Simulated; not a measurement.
# Charge state 0 of V_O (F centre) in SiO2 (P3_121), part 2 of 2

Wanted: the geometry of V_O (F centre) at charge 0 in SiO2 (P3_121), and the states that it brings. We take a cell of 36 host atoms with 1 O taken out.

Plane-wave PAW DFT, PBE; relaxation and single points of a defect supercell.

So far. Step 2 (Relaxation, PBE): Among the atoms that came to bonding distance: Si4–Si23 2.49 Å (from 3.12).

## Step 3: Levels and charges at this geometry

Level of this step: plane-wave PAW DFT, PBE; single point of a neutral defect supercell on the structure relaxed with PBE.

This run also reports how far each state near the gap is spread.

Input file q0.point/input.yaml:

```yaml
crystal:
  checkpoint: "../q0.relax_smeared.run"
  host: checkpoint
basis:
  ecutwfc: 420
  xc_grid: 2
hamiltonian:
  xc: pbe
kpoints:
  mp_grid: { grid: [1, 1, 1] }
scf:
  occupations: { method: fermi_dirac, width: 0.01 }
  max_iter: 60
output:
  forces: true
  eigenvalues: true
  charged_corrections:
    epsilon: [2.43, 2.43, 2.45]
    static_epsilon: [4.56, 4.56, 4.79]
    defect_position: [0.466062, 0.319818, 0.473304]
  eigenstates: { localisation: true }
  populations: true
  band_densities: [{ bands: [v1, v1] }, { bands: [c1, c1] }]
  write_density: true
  write_potential: true
  volumetric_format: npy
checkpoint:
  read: "../q0.relax_smeared.run"
  write: "../q0.point.run"
  compress: false
  write_wavefunctions: false
  write_every: 100000
```

Launch:

```console
$ dft run input.yaml --threads 4 --pin off --max-ram 7536MiB --backend cpu --events-out ev --progress --plain --runs-dir out
```

Numbers of over 12 decimals in the logs are rounded to 6 here.

Log:

```text
[...]
crystal.checkpoint: the structure is that of <dir>, a `relax` run, at its step 9: its result, under pbe at a charge of 0 e; 35 atoms read, 0 with a starting moment; crystal.structure_sha256 for this input is
[...]
Crystal: 35 atoms, lattice volume = 481.156 Å³
Basis set: ecut = 420 eV, 9407 PW (Γ), exchange–correlation on 100×100×144 points (8 copies of the dense FFT grid, shifted against one another)
Bands: 128, of which v1, the nominal top of the filled ones, is band 93 counted from 1 (92 counted from 0)
Symmetry: 1 space group operations
[...]
k-points: 1
[...]
Stability of the state it starts from, as read at its close in the unpolarized treatment: not read negative (Ritz values of 1 − χ₀K, real part plus size of imaginary part, from 1.0 to 1.3, by its mixing steps under no symmetry)
[...]
SCF iter   1: F=—  HF=-20718.604494 eV  |F-HF|=—  |Δ(HF+E_count)|=         —  Δρ=2.84e-6  dr2=3.19e-8  ethr=5.43e-11  ⟨swp⟩=5.0  Hψ=312  notcnv=0
[...]
SCF iter   2: F=-20718.604494 eV  HF=-20718.604494 eV  |F-HF|=5.53e-9  |Δ(HF+E_count)|=   1.78e-9  Δρ=9.87e-7  dr2=5.74e-9  ethr=1.71e-11  ⟨swp⟩=8.0  Hψ=730  notcnv=0
SCF 1 converged in 2 iterations: F = -20718.604494 eV  dr2 = 5.74e-9
[...]
SCF converged after 2 iterations
Free energy (F): -20718.604494 eV
[...]
Internal energy: -20718.604494 eV  (E = F + TS)
E sigma→0 (E₀):  -20718.604494 eV
Fermi energy:    5.031153 eV
[...]
--- Forces (eV/Å), atoms counted from 1 ---
  atom   1  Si     0.00170210     0.00225078    -0.00069419
  atom   2  Si    -0.00258596    -0.00121261     0.00111233
  [... 1 atom left out ...]
  atom   4  Si    -0.00010574     0.00069880     0.00244836
  [... 3 atoms left out ...]
  atom   8  O     -0.00038986    -0.00255266    -0.00035555
  atom   9  O     -0.00133505    -0.00093155    -0.00058379
  [... 2 atoms left out ...]
  atom  12  O      0.00168988    -0.00020660     0.00041564
  [... 7 atoms left out ...]
  atom  20  Si    -0.00442700    -0.00323292    -0.00088405
  [... 2 atoms left out ...]
  atom  23  Si     0.00018572    -0.00124450    -0.00163065
  atom  24  O     -0.00089898     0.00118189    -0.00064713
  [... 3 atoms left out ...]
  atom  28  O      0.00224953     0.00387354     0.00076981
  [... 4 atoms left out ...]
  atom  33  O     -0.00031034    -0.00068769    -0.00002432
  [... 1 atom left out ...]
  atom  35  O      0.00102865     0.00023010    -0.00125177
  max |Σ_I F_I| component: 1.36e-5 eV/Å
--- Band table (eV) ---
[...]
--- Löwdin populations: 35 sites ---
  site symbol       q [e]
     0     Si      2.2390
     1     Si      2.2073
  [... 1 atom left out ...]
     3     Si      2.6201
  [... 3 atoms left out ...]
     7      O      6.7729
     8      O      6.7746
  [... 2 atoms left out ...]
    11      O      6.7810
  [... 7 atoms left out ...]
    19     Si      2.2130
  [... 2 atoms left out ...]
    22     Si      2.6153
    23      O      6.7897
  [... 3 atoms left out ...]
    27      O      6.7839
  [... 4 atoms left out ...]
    32      O      6.7825
  [... 1 atom left out ...]
    34      O      6.7839
  spilling = 0.013590 (of n_electrons = 186.000000)
--- Band densities, each state counted as filled ---
  window                                       electrons  max residual (eV)  cut levels
  bands: [v1, v1]                               2.000000             1.2e-9           0
  bands: [c1, c1]                               2.000000             4.7e-5           0
```

Wall time 1.1 s (4 threads of Intel Xeon Platinum 8488C (Sapphire Rapids), shared host); peak memory 0.65 GiB; 3.3 s of CPU time.

States next to the filling edge at the first k-point, on the run's own zero (eigenstates.tsv). The participation number counts the atoms that a state is spread over, of 35; bands count from 0.

```csv
spin,band,energy (eV),occupation,participation,largest share on,share
both,87,1.494,2.00,13.1,O24,0.14
both,88,1.550,2.00,16.4,O10,0.13
both,89,1.641,2.00,14.3,O15,0.12
both,90,1.708,2.00,18.5,O8,0.10
both,91,1.762,2.00,10.4,O9,0.15
both,92,2.279,2.00,8.5,Si4,0.20
both,93,7.783,0.00,32.5,O30,0.04
both,94,8.500,0.00,8.0,Si23,0.25
both,95,8.889,0.00,7.6,Si23,0.26
both,96,9.009,0.00,6.1,Si4,0.30
both,97,10.038,0.00,28.7,O30,0.06
```

Under PBE at the zone centre alone, the highest filled state is spread over 8 of 35 atoms, and the lowest empty one, 5.50 eV above it, is spread over 32 of 35 atoms.

Löwdin populations of the atoms near the centre, and their excess over far atoms of the same element, which can also hold differences between inequivalent host sites (the log counts sites from 0):

```csv
atom,distance from the centre (Å),electrons,excess
Si23,1.22,2.615,0.406
Si4,1.40,2.620,0.411
O28,2.19,6.784,-0.006
O35,2.40,6.784,-0.005
O33,2.42,6.782,-0.007
O8,2.52,6.773,-0.017
O9,2.54,6.775,-0.015
O12,2.60,6.781,-0.008
```

Smooth density of the highest filled band in the bc plane at fractional x = 0.477, through the centre, with atoms of Si and O within 0.45 Å of it.

Values in Å⁻³, 13 rows by 16 columns, each cell a mean:
```
0.01 0.00 0.00 0.00 0.00 0.00 0.00 0.00 0.00 0.00 0.01 0.01 0.00 0.00 0.00 0.00
0.01 0.01 0.00 0.00 0.00 0.00 0.00 0.00 0.00 0.00 0.00 0.01 0.00 0.00 0.00 0.00
0.00 0.01 0.00 0.00 0.00 0.00 0.00 0.00 0.00 0.00 0.00 0.00 0.00 0.00 0.00 0.00
0.01 0.01 0.00 0.00 0.00 0.00 0.00 0.00 0.00 0.00 0.00 0.00 0.00 0.01 0.02 0.00
0.10 0.08 0.01 0.00 0.00 0.00 0.00 0.00 0.00 0.00 0.00 0.00 0.00 0.01 0.03 0.02
0.02 0.03 0.01 0.03 0.05 0.05 0.02 0.00 0.01 0.00 0.00 0.00 0.00 0.00 0.00 0.00
0.00 0.00 0.03 0.13 0.19 0.21 0.15 0.03 0.01 0.00 0.00 0.00 0.00 0.00 0.00 0.00
0.03 0.04 0.01 0.07 0.14 0.15 0.15 0.08 0.01 0.01 0.04 0.00 0.01 0.01 0.01 0.00
0.02 0.02 0.01 0.01 0.02 0.03 0.03 0.02 0.01 0.01 0.05 0.01 0.01 0.01 0.01 0.01
0.00 0.00 0.00 0.00 0.00 0.00 0.00 0.00 0.00 0.00 0.00 0.00 0.00 0.00 0.00 0.00
0.00 0.00 0.00 0.00 0.00 0.00 0.00 0.00 0.00 0.00 0.00 0.00 0.00 0.00 0.00 0.00
0.00 0.00 0.00 0.00 0.00 0.00 0.00 0.00 0.00 0.00 0.00 0.00 0.00 0.00 0.00 0.00
0.00 0.00 0.00 0.00 0.00 0.00 0.00 0.00 0.00 0.00 0.00 0.00 0.00 0.00 0.00 0.00
```
Columns run along b (7.5 Å), rows up along c (10.0 Å). Atoms in or near the plane, at fractional coordinates: Si at (0.90, 0.30), Si at (0.51, 0.01), O at (0.67, 0.37), O at (0.05, 0.37), Si at (0.92, 0.80), Si at (0.46, 0.49), O at (0.69, 0.86), O at (0.06, 0.88), O at (0.32, 0.97), O at (0.99, 0.62).

Smooth density of the lowest empty band in the bc plane at fractional x = 0.477, through the centre, with atoms of Si and O within 0.45 Å of it.

Values in units of 1e-2 Å⁻³, 13 rows by 16 columns, each cell a mean:
```
0.5 0.3 0.6 0.4 0.9 2.8 1.0 0.3 0.8 0.3 0.4 0.6 0.2 0.4 0.3 0.1
3.6 2.6 0.2 0.4 0.3 0.1 0.1 0.2 0.4 0.2 1.4 4.2 1.1 0.2 0.4 0.3
0.3 0.4 0.1 0.2 0.3 0.3 0.3 0.3 0.4 0.3 0.2 0.2 0.2 0.3 0.4 0.4
0.3 0.3 0.2 0.2 0.2 0.3 0.3 0.3 0.3 0.3 0.3 0.3 0.3 0.2 0.1 0.2
0.5 0.0 0.1 0.1 0.1 0.1 0.2 0.3 0.3 0.3 0.3 0.3 0.3 0.1 0.2 1.6
0.1 0.0 0.1 0.3 0.5 0.4 0.1 0.3 0.5 0.5 0.4 0.4 0.3 0.3 0.1 0.1
0.2 0.1 0.1 0.7 1.4 1.5 0.8 0.1 0.3 0.4 0.3 0.2 0.3 0.3 0.2 0.1
1.3 0.1 0.0 0.1 0.4 0.5 0.3 0.0 0.1 0.0 0.7 1.3 0.2 0.2 0.1 0.4
2.6 1.1 0.0 0.1 0.1 0.1 0.1 0.1 0.1 0.1 0.5 2.0 0.5 0.1 0.2 0.3
0.2 0.2 0.2 0.3 0.3 0.3 0.3 0.2 0.2 0.2 0.2 0.2 0.3 0.4 0.3 0.2
0.2 0.2 0.4 0.5 0.6 0.6 0.5 0.4 0.3 0.3 0.4 0.5 0.5 0.3 0.1 0.4
0.6 0.1 0.4 0.4 0.3 0.6 1.0 1.0 0.6 0.6 0.6 0.6 0.5 0.3 0.1 0.8
0.3 0.6 0.7 0.2 1.2 1.8 0.4 0.6 0.5 0.8 0.9 0.7 0.6 0.5 0.4 0.2
```
Columns run along b (7.5 Å), rows up along c (10.0 Å). Atoms in or near the plane, at fractional coordinates: Si at (0.90, 0.30), Si at (0.51, 0.01), O at (0.67, 0.37), O at (0.05, 0.37), Si at (0.92, 0.80), Si at (0.46, 0.49), O at (0.69, 0.86), O at (0.06, 0.88), O at (0.32, 0.97), O at (0.99, 0.62).

Valence density in the bc plane at fractional x = 0.477, through the centre, with atoms of Si and O within 0.45 Å of it. It is the smooth field of the valence electrons, not physical close to the nuclei.

Ten steps, logarithmic in the rise over the least value, from '0' (0.0 e/Å³) to '9' (6.4 e/Å³), each cell a mean:
```
554357998643454321124
776445787533577643235
898533454322579975346
898631112111368976445
566421000000135665334
433210000000012333333
532100000000000112456
753100001100000002467
975210112221000001368
875321223332100000246
554333333333210000023
333334443223321000012
544334444324544211124
876433334335677532246
998532222234699854357
998631111112589865346
676421000001246654234
433210000000012333333
421100000000000123455
642000001121100013577
753100111233210002478
653222222334321001356
543345654333321000124
333357987522332100012
```
Columns run along b (7.5 Å), rows up along c (10.0 Å). Atoms in or near the plane, at fractional coordinates: Si at (0.90, 0.30), Si at (0.51, 0.01), O at (0.67, 0.37), O at (0.05, 0.37), Si at (0.92, 0.80), Si at (0.46, 0.49), O at (0.69, 0.86), O at (0.06, 0.88), O at (0.32, 0.97), O at (0.99, 0.62).

## Step 4: Summary of results

```
charge                                                                 : 0
total moment                                                           : none, the run has no spin polarisation
energy gained in the first finished relaxation of this state as set up : 2.00 eV, from the randomly displaced start
largest displacement from the ideal sites                              : 0.60 Å
atoms nearest to the centre                                            : Si 1.22, Si 1.40, O 2.19, O 2.40, O 2.42, O 2.52, O 2.54 Å
highest filled state at the first k-point                              : spread over 8 of 35 atoms
lowest empty state at the first k-point                                : 5.50 eV above it, spread over 32 of 35 atoms
```

What this shows: At charge 0 the cell relaxes by 2.00 eV from its start (a figure that depends in part on that start) in its first finished relaxation; after the last one (PBE) atoms stand up to 0.60 Å from the ideal sites; at the first k-point the highest filled state is spread over 8 of 35 atoms and the lowest empty one lies 5.50 eV above it. The energy fell by 2.002 eV from the randomly displaced start; against the sites as typed, O28 ends farthest off, by 0.60 Å, once the mean shift is taken out. Limits: sampling at the zone centre alone can move energies of charged and open-shell states by tenths of an eV or more in cells of this size; the images are only 7.5 Å apart; PBE makes the gap too small and tends to spread out bound carriers.

[Logs are printed without paths, hosts, clocks, repeated set-up lines and the standing remarks that a program may print on its own settings, such as how far it seeks lower states.]

[Hosts, paths, dates, database ids (printed as entryN), source tags and the programs' standing remarks are cut or masked in the printed files.]

[A defect's name tells the site on which it was built; relaxed atoms can leave that site.]

[For some hosts the program warned that the k-mesh of the response run may be too coarse for force constants and the static dielectric constant; such warnings are not shown here.]
